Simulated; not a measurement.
## From PBEsol to G0W0: BeS (honeycomb bilayer)

How far does one-shot GW move the PBEsol gap of BeS (honeycomb bilayer)?

Main program and level: unnamed code; PBEsol, then G0W0 on it, plane waves, PAW.

### 1. The starting structure

The cell holds 4 atoms: 2 Be and 2 S. Its edges and angles: a = 3.425 Å, b = 3.425 Å, c = 30.200 Å, α = 90.0°, β = 90.0°, γ = 120.0°. Regions: layer 1 (BeS-hc), 2 atoms (1 Be and 1 S); layer 2 (BeS-hc), 2 atoms (1 Be and 1 S). Vacuum lies along c.

The structure was relaxed with PBEsol-D3(BJ). The runs that relaxed it are not among those shown. The default PAW set here is soft_2. Its files were made with PBE. The Coulomb interaction is cut off across the vacuum.

### 2. The PBEsol band structure

Levels along a band path, at the cheap level, show where the edges lie and whether the meshes to come will hold them.

This step: DFT, PBEsol, plane waves, PAW.

Input file input.yaml:

```yaml
crystal:
  lattice:
    - [3.4246351979, 0.0, 0.0]
    - [-1.712317599, 2.9658210801, 0.0]
    - [0.0, 0.0, 30.2]
  atoms:
    - { symbol: Be, position: [0.3333333333, 0.6666666667, 0.4425510562] }
    - { symbol: S, position: [0.6666666667, 0.3333333333, 0.4420772014] }
    - { symbol: Be, position: [0.3333333333, 0.6666666667, 0.5574489438] }
    - { symbol: S, position: [0.0, 0.0, 0.5579227986] }
  periodic: [true, true, false]
kpoints:
  mp_grid: { grid: [6, 6, 1] }
  band_path:
    path:
      - [0, 0, 0]
      - [0.5, 0, 0]
      - [0.3333333333333, 0.3333333333333, 0]
      - [0, 0, 0]
    npoints: 10
hamiltonian:
  xc: pbesol
scf:
  occupations: { method: fermi_dirac, width: 0.02 }
  n_extra_bands: 5
output:
  eigenvalues: true
  write_density: true
  write_potential: true
  elf: true
  volumetric_format: npy
```

Run with:

```
> dft run input.yaml --threads 4 --pin off --max-ram 17510MiB --backend cpu --events-out ev --progress --plain --runs-dir out
```

Numbers of over 12 decimals in the logs are rounded to 6 here.

Output:

```text
scf.n_extra_bands = 5 over 8 filled bands (N_el = 16.0): the run solves 13 bands
Engine: dft, aarch64-unknown-linux-gnu
Pseudopotentials: kind: paw
Pseudopotential: Be, paw, valence charge 2, recommended cutoff 420 eV (normal), Be.paw
Pseudopotential: S, paw, valence charge 6, recommended cutoff 420 eV (normal), S.paw
Functional definition: PBEsol
  exchange = pbesol_x
  correlation = pbesol_c
Crystal: 4 atoms, lattice volume = 306.737 Å³
Basis set: ecut = 420 eV, 6005 PW (Γ)
Bands: 13, of which v1, the nominal top of the filled ones, is band 8 counted from 1 (7 counted from 0)
Symmetry: 12 space group operations
Space group: P-3m1 (ITA 164), of the structure as read, at distance tolerance 6.7e-5 Å
k-points: 7 of 36
Non-local potential: Be, projectors of the file, l = 0: 2, l = 1: 2, l = 2: 1
Non-local potential: S, projectors of the file, l = 0: 2, l = 1: 2, l = 2: 2
PAW form: soft (Blöchl's): semilocal exchange-correlation on the pseudo side does not see the compensation charge
PAW frozen core: Be, regenerated for the run's functional, and the local potential with it (the file was generated under x = pbe(κ = 0.804, μ = 0.219515), c = pbe(β = 0.066725))
PAW frozen core: S, regenerated for the run's functional, and the local potential with it (the file was generated under x = pbe(κ = 0.804, μ = 0.219515), c = pbe(β = 0.066725))
PAW one-centre angular grid: Be, 110 points (default); XC on 64 Gauss nodes
PAW one-centre angular grid: S, 110 points (default); XC on 64 Gauss nodes
Initial density: superposition of atomic densities (neutral atoms: chi_scale 0, normalization atom), corrected by the library's trained network
Initial wavefunctions: pseudopotential atomic-orbital guess
Functional: x = pbesol(κ = 0.804, μ = 0.123457), c = pbesol(β = 0.046)
SCF iter   1: F=—  HF=-1953.759283 eV  |F-HF|=—  |Δ(HF+E_count)|=         —  Δρ=2.02e-3  dr2=3.48e-2  ethr=1.77e-3  ⟨swp⟩=15.3  Hψ=1047  notcnv=0
preconditioner: auto → none  [insulator: Δε(μ)=3.618 eV  Ē_g=10.676 eV  σ=0.020 eV  W_gap=1.00  n_scr=16 (ndim 8)  ℏωp=8.5 eV  f_vac=0.737  D(μ)=0.00/eV (n_scr^D=0)  ε∞_Penn≈1.6]
SCF iter   2: F=—  HF=-1953.750760 eV  |F-HF|=—  |Δ(HF+E_count)|=   8.52e-3  Δρ=8.17e-4  dr2=5.89e-3  ethr=2.18e-4  ⟨swp⟩=3.7  Hψ=267  notcnv=0  defer=7
SCF iter   3: F=—  HF=-1953.750080 eV  |F-HF|=—  |Δ(HF+E_count)|=   6.80e-4  Δρ=4.19e-4  dr2=1.96e-3  ethr=3.68e-5  ⟨swp⟩=3.0  Hψ=196  notcnv=0  defer=7
SCF iter   4: F=—  HF=-1953.749785 eV  |F-HF|=—  |Δ(HF+E_count)|=   2.95e-4  Δρ=1.71e-4  dr2=1.22e-4  ethr=1.23e-5  ⟨swp⟩=2.9  Hψ=166  notcnv=0  defer=7
SCF iter   5: F=—  HF=-1953.749888 eV  |F-HF|=—  |Δ(HF+E_count)|=   1.03e-4  Δρ=3.44e-5  dr2=3.32e-6  ethr=7.60e-7  ⟨swp⟩=3.0  Hψ=164  notcnv=0  defer=7
SCF iter   6: F=—  HF=-1953.749904 eV  |F-HF|=—  |Δ(HF+E_count)|=   1.53e-5  Δρ=6.27e-6  dr2=1.01e-7  ethr=2.08e-8  ⟨swp⟩=2.7  Hψ=179  notcnv=0  defer=7
SCF iter   7: F=-1953.749904 eV  HF=-1953.749904 eV  |F-HF|=1.20e-9  |Δ(HF+E_count)|=   2.40e-7  Δρ=7.04e-7  dr2=2.49e-9  ethr=6.25e-10  ⟨swp⟩=13.4  Hψ=578  notcnv=0
SCF 1 converged in 7 iterations: F = -1953.749904 eV  dr2 = 2.49e-9
  greatest PAW one-centre occupation: 0.846 electrons in one spin orbital (limit 2), on the S atom at site 3 (counted from 0), in its partial waves of l = 0
NSCF: frozen V_eff on 31 k-points
WARN: The output density's exchange-correlation potential varies sharply where the density is thin. Do not read a vacuum level from v_tot or v_xc, or from such a field of the output density. On a cell that repeats whose density bears no net charge and no dipole along the vacuum's axis use v_es (v_loc + v_h of the components); under efield.dipole_correction with no amplitude use v_es + v_field, which holds any externa [...]
SCF converged after 7 iterations
Free energy (F): -1953.749904 eV
Harris-Foulkes:  -1953.749904 eV  (|F-HF|=1.20e-9)
Internal energy: -1953.749904 eV  (E = F + TS)
E sigma→0 (E₀):  -1953.749904 eV
Fermi energy:    -4.688340 eV
--- Per-component energies (eV) ---
  E_band       = -175.420511
  E_kinetic    = 254.587730
  E_local      = -12760.814572  (includes V_loc(G=0)·N_el)
  E_nonlocal   = 66.555484
  E_hartree    = 6246.184054
  E_xc         = -230.618635
  E_vxc        = -215.150766  (∫ρ·V_xc dr)
  E_paw        = -1283.182732  (= ΣΔE_a)
  E_vpaw       = -12.963992  (= ΣTr[D̂ρ^β])
  E_aug_tail   = 0.000002  (compensation charges beyond the density's cutoff)
  E_ewald      = 5753.395805
  E_core_change = 0.142961  (= ΣΔE_core)
  E_smearing   = -0.000000  (= −TS)
  E_closure    = 0.000000  (closes the sum)
  Σ components = -1953.749904   (vs F -1953.749904, Δ=0.00e0)
--- Band table (eV; the first three rows and the last of 7) ---
  k-point 0: bands = [... 4 lower, -7.0268, -7.0268, -7.0254, -7.0254, -1.5295 (-1.5295°), -0.6110 (-0.6131°), 0.0382, 0.0382, ... 1 higher]
  k-point 1: bands = [... 4 lower, -8.2237, -7.6402, -7.5336, -7.4437, -1.0291 (-1.0291°), -0.5436 (-0.5436°), -0.1572 (-0.1586°), -0.0097, ... 1 higher]
  k-point 2: bands = [... 4 lower, -8.2588, -8.1337, -7.9603, -6.9678, -1.6117, -1.1072, -0.7558, -0.2946, ... 1 higher]
  k-point 6: bands = [... 4 lower, -10.4028, -10.0892, -6.5369, -6.5369, -2.8555, -1.0664, 1.4772, 1.4772, ... 1 higher]
  ° read free of the cell's end (the report's vacuum.weakly_bound_levels)
```

The job ended after 1.7 s (4 threads of Arm Neoverse V1, shared host; peak memory 0.48 GiB).

The column dr2 measures how far the density is from self-consistency, as an energy; F and HF (Harris–Foulkes) agree once it is small.

This step gave:

- filled bands: 8
- gap: 3.624 eV
- valence top at: k = (0.300, 0.300, 0.000)
- conduction bottom at: K
- least direct gap: 3.668 eV
- cell height: 30.20 Å
- thickness between outer atoms: 3.499 Å
- ionisation potential (top face): 6.480 eV
- electron affinity (top face): 2.856 eV

The gap is indirect, with the least direct gap 0.04 eV higher.

Electronic bands along the path, in eV, zero at the top of the highest nominally filled band; v1 is the highest filled band, c1 the lowest empty one:

| point | v4 | v3 | v2 | v1 | c1 | c2 | c3 | c4 |
| --- | --- | --- | --- | --- | --- | --- | --- | --- |
| Γ | -0.55 | -0.55 | -0.55 | -0.55 | 4.95 | 5.87 | 6.52 | 6.52 |
| halfway | -2.02 | -1.45 | -1.33 | -0.85 | 5.44 | 5.71 | 6.32 | 6.59 |
| M | -2.07 | -1.94 | -0.52 | -0.26 | 3.78 | 4.83 | 5.29 | 5.77 |
| halfway | -2.87 | -2.70 | -0.36 | -0.13 | 3.78 | 5.14 | 6.73 | 7.13 |
| K | -3.92 | -3.61 | -0.06 | -0.06 | 3.62 | 5.41 | 7.96 | 7.96 |
| halfway | -1.95 | -1.87 | -1.78 | -0.67 | 5.74 | 6.29 | 6.52 | 6.75 |
| Γ | -0.55 | -0.55 | -0.55 | -0.55 | 4.95 | 5.87 | 6.52 | 6.52 |

ELF in the ca plane at fractional y = 0.667, with atoms of Be within 0.2 Å of it. It is the smooth field of the valence electrons, not physical close to the nuclei.

Values, 5 rows by 16 columns, each cell a mean:
```
0.00 0.00 0.00 0.00 0.00 0.01 0.22 0.65 0.72 0.30 0.30 0.72 0.65 0.22 0.01 0.00
0.00 0.00 0.00 0.00 0.00 0.01 0.17 0.63 0.75 0.28 0.28 0.75 0.63 0.17 0.01 0.00
0.00 0.00 0.00 0.00 0.00 0.00 0.06 0.27 0.29 0.14 0.14 0.29 0.27 0.06 0.00 0.00
0.00 0.00 0.00 0.00 0.00 0.00 0.05 0.12 0.08 0.09 0.09 0.08 0.12 0.05 0.00 0.00
0.00 0.00 0.00 0.00 0.00 0.01 0.12 0.54 0.68 0.24 0.24 0.68 0.55 0.12 0.01 0.00
```
Columns run along c (16.0 Å, from fractional 0.18 to 0.71 of the cell), rows up along a (3.4 Å). Atoms in or near the plane, at fractional coordinates: Be at (0.44, 0.33), Be at (0.56, 0.33).

Valence density in the ca plane at fractional y = 0.667, with atoms of Be within 0.2 Å of it. It is the smooth field of the valence electrons, not physical close to the nuclei.

Values in e/Å³, 5 rows by 16 columns, each cell a mean:
```
0.00 0.00 0.00 0.00 0.00 0.00 0.02 0.23 0.40 0.09 0.09 0.40 0.23 0.02 0.00 0.00
0.00 0.00 0.00 0.00 0.00 0.00 0.02 0.21 0.36 0.08 0.08 0.36 0.21 0.02 0.00 0.00
0.00 0.00 0.00 0.00 0.00 0.00 0.01 0.13 0.22 0.06 0.06 0.22 0.13 0.01 0.00 0.00
0.00 0.00 0.00 0.00 0.00 0.00 0.01 0.10 0.14 0.05 0.05 0.14 0.10 0.01 0.00 0.00
0.00 0.00 0.00 0.00 0.00 0.00 0.02 0.18 0.32 0.07 0.07 0.32 0.18 0.02 0.00 0.00
```
Columns run along c (16.0 Å, from fractional 0.18 to 0.71 of the cell), rows up along a (3.4 Å). Atoms in or near the plane, at fractional coordinates: Be at (0.44, 0.33), Be at (0.56, 0.33).

### 3. The quasiparticle correction

Now the one-shot GW correction: screening in the RPA, then the self-energy of the levels asked for.

This step: G0W0 on PBEsol, plane waves, PAW.

input.yaml, the sections that differ from step 2:

```yaml
kpoints:
  mp_grid: { grid: [6, 6, 1] }
scf:
  occupations: { method: fixed }
  convergence: { dr2_threshold: 1.0e-10 }
gw:
  n_empty_bands: 452
  ecut_chi: 75.0
  qp_bands: [v2, c2]
  qp_kpoints: band_edges
  screening: { model: contour_deformation }
# crystal, hamiltonian: as in step 2
# output: removed
```

Output:

```text
[...]
Crystal: 4 atoms, lattice volume = 306.737 Å³
Basis set: ecut = 420 eV, 6005 PW (Γ)
Bands: 12, of which v1, the nominal top of the filled ones, is band 8 counted from 1 (7 counted from 0)
Symmetry: 12 space group operations
[...]
k-points: 7 of 36
[...]
SCF iter   1: F=—  HF=-1953.759008 eV  |F-HF|=—  |Δ(HF+E_count)|=         —  Δρ=2.02e-3  dr2=3.52e-2  ethr=1.77e-3  ⟨swp⟩=7.1  Hψ=629  notcnv=0  defer=16
[...]
SCF iter   9: F=-1953.749904 eV  HF=-1953.749904 eV  |F-HF|=3.18e-12  |Δ(HF+E_count)|=  1.30e-10  Δρ=1.76e-8  dr2=1.29e-12  ethr=1.00e-12  ⟨swp⟩=31.1  Hψ=881  notcnv=0
the search or the solves at the SCF's close seem to have found levels that the self-consistency loop had missed (the run counts 1). By its estimate they hold under 1e-12 electrons; where the run keeps them, the occupations were computed again with them
SCF 1 converged in 9 iterations: F = -1953.749904 eV  dr2 = 1.29e-12
[...]
NSCF: frozen V_eff on 7 k-points
G₀W₀ screening: q 1/7
[... further progress lines ...]
SCF converged after 9 iterations
Free energy (F): -1953.749904 eV
[...]
Internal energy: -1953.749904 eV  (E = F + TS)
E sigma→0 (E₀):  -1953.749904 eV
Fermi energy:    -6.536840 eV
[...]
--- Band table (eV; the first three rows and the last of 7) ---
  k-point 0: bands = [... 4 lower, -7.0267, -7.0267, -7.0253, -7.0253, -1.5294 (-1.5294°), -0.6108, 0.0382, 0.0382]
  k-point 1: bands = [... 4 lower, -8.2236, -7.6401, -7.5335, -7.4436, -1.0290 (-1.0290°), -0.5435 (-0.5436°), -0.1571, -0.0096]
  k-point 2: bands = [... 4 lower, -8.2588, -8.1336, -7.9602, -6.9677, -1.6116, -1.1072, -0.7557, -0.2945]
  k-point 6: bands = [... 4 lower, -10.4027, -10.0892, -6.5368, -6.5368, -2.8555, -1.0663, 1.4773, 1.4773]
  ° read free of the cell's end (the report's vacuum.weakly_bound_levels)
--- G₀W₀: contour deformation, 6 samples at zero and on the imaginary axis and 2 off it, 36 q-points, 452 empty bands' worth ---
  eigenvalues of the whole cell's RPA ε∞ on this k-mesh (on a slab, of 1 + 4πα/V) = 1.1568, 1.8629, 1.8629; static W/v taken at q = 0 is 0.675449
  bands read: the sum over 460 bands ends inside a degenerate multiplet in 1 slot, whose members it reads at an even weight; the widest, k=0: bands 460 to 461 (counted from 1) at 1/2 each
  gw.qp_kpoints: band_edges: 6 of 7 stored k-points solved, in 1 pass; an edge of the gap read off the rows below is read off those points alone
    valence top: of the k-points left out ik 4 came nearest to being solved in a further pass, in band 8 (counted from 1, as in the quasiparticle table): it holds the edge there only if its correction is more favourable than any solved in that band by at least 0.579 eV; those differ by 0.065 eV
    conduction bottom: of the k-points left out ik 4 came nearest to being solved in a further pass, in band 10 (counted from 1, as in the quasiparticle table): it holds the edge there only if its correction is more favourable than any solved in that band by at least 2.197 eV; those differ by 0.738 eV
    ik  band        ε_KS         Σx   Σc(E_QP)       V_xc       Z   E_QP_lin       E_QP  E_QP is
     0     7     -7.0253   -18.6952     1.9966   -15.5285  0.7819    -8.2157    -8.1953  root
     0     8     -7.0253   -18.6952     1.9966   -15.5285  0.7819    -8.2157    -8.1953  root
     0     9     -1.5294    -3.8839    -2.7886    -7.3489  0.8404    -0.8472    -0.8530  root
     0    10     -0.6108    -2.2834    -1.8446    -4.5767  0.8772    -0.1599    -0.1621  root
     1     7     -7.5335   -18.4385     2.1209   -15.1138  0.7774    -8.7606    -8.7373  root
     1     8     -7.4436   -18.5292     2.0998   -15.2359  0.7781    -8.6597    -8.6371  root
     1     9     -1.0290    -4.3419    -3.0380    -8.2275  0.8295    -0.1716    -0.1815  root
     1    10     -0.5435    -5.5789    -3.5184   -10.2843  0.8105     0.6651     0.6434  root
     2     7     -7.9602   -15.9506     2.3157   -12.3393  0.7532    -9.3004    -9.2559  root
     2     8     -6.9677   -16.8675     2.0561   -13.5765  0.7655    -8.2325    -8.2026  root
     2     9     -1.6116    -5.4285    -3.5736   -10.0106  0.7986    -0.5868    -0.6033  root
     2    10     -1.1072    -5.5303    -3.6109   -10.2747  0.8054     0.0458     0.0262  root
     3     7     -7.0027   -16.9935     2.1019   -13.6398  0.7648    -8.2858    -8.2545  root
     3     8     -6.7409   -16.8051     1.9318   -13.6722  0.7686    -7.9686    -7.9421  root
     3     9     -2.7010    -4.9587    -3.2925    -9.1676  0.8072    -1.7733    -1.7846  root
     3    10     -1.6462    -4.3826    -3.5439    -8.9389  0.8056    -0.6179    -0.6339  root
     5     7     -7.1783   -16.5088     2.0691   -13.1904  0.7640    -8.4600    -8.4276  root
     5     8     -6.6045   -17.2230     1.9602   -14.0600  0.7689    -7.8333    -7.8073  root
     5     9     -2.3939    -4.9568    -3.4131    -9.3101  0.8023    -1.4408    -1.4537  root
     5    10     -1.1528    -4.3027    -3.6685    -8.9878  0.7983    -0.1178    -0.1363  root
     6     7     -6.5368   -17.3564     1.9572   -14.1964  0.7694    -7.7655    -7.7397  root
     6     8     -6.5368   -17.3564     1.9572   -14.1964  0.7694    -7.7655    -7.7397  root
     6     9     -2.8555    -4.2114    -3.4389    -8.5723  0.8057    -1.9217    -1.9335  root
     6    10     -1.0663    -4.0789    -3.8917    -9.0150  0.7903    -0.0004    -0.0220  root
```

Elapsed: 94 s, on 4 threads; peak memory 2.5 GiB; 6.1 min of CPU time.

Numbers from this step:

- bands summed: 460
- plane waves in the screening matrix: 481
- q-points in the mesh: 36
- G0W0 gap on the mesh: 5.806 eV
- k of the valence top: 0.3333, 0.3333, 0
- k of the conduction bottom: 0.3333, 0.3333, 0
- starting gap on the mesh: 3.681 eV
- Z at the valence top: 0.7694
- Z at the conduction bottom: 0.8057
- least direct G0W0 gap on the computed points: 5.806 eV

The gap on the mesh goes from 3.68 eV to 5.81 eV, a correction of +2.12 eV. Between the two edge states, bare exchange in place of the xc potential would open the gap by 7.52 eV, and correlation takes back 5.40 eV. The start differs from the 3.62 eV found before because this mesh misses an edge.

(Part 1 of 2 ends here.)

[Paths, hosts, dates, memory and timing lines, banners, echoed tables and standing remarks are left out of the program output.]

[Logs are printed without paths, hosts, clocks, repeated set-up lines and the standing remarks that a program may print on its own settings, such as how far it seeks lower states.]

[Runs of the session that timed out or met a known fault of the program may be left out.]

[Cells called generated may have been cut or substituted from an entry of the Crystallography Open Database or the Materials Project.]

[Hosts, paths, dates, database ids (printed as entryN), source tags and the programs' standing remarks are cut or masked in the printed files.]
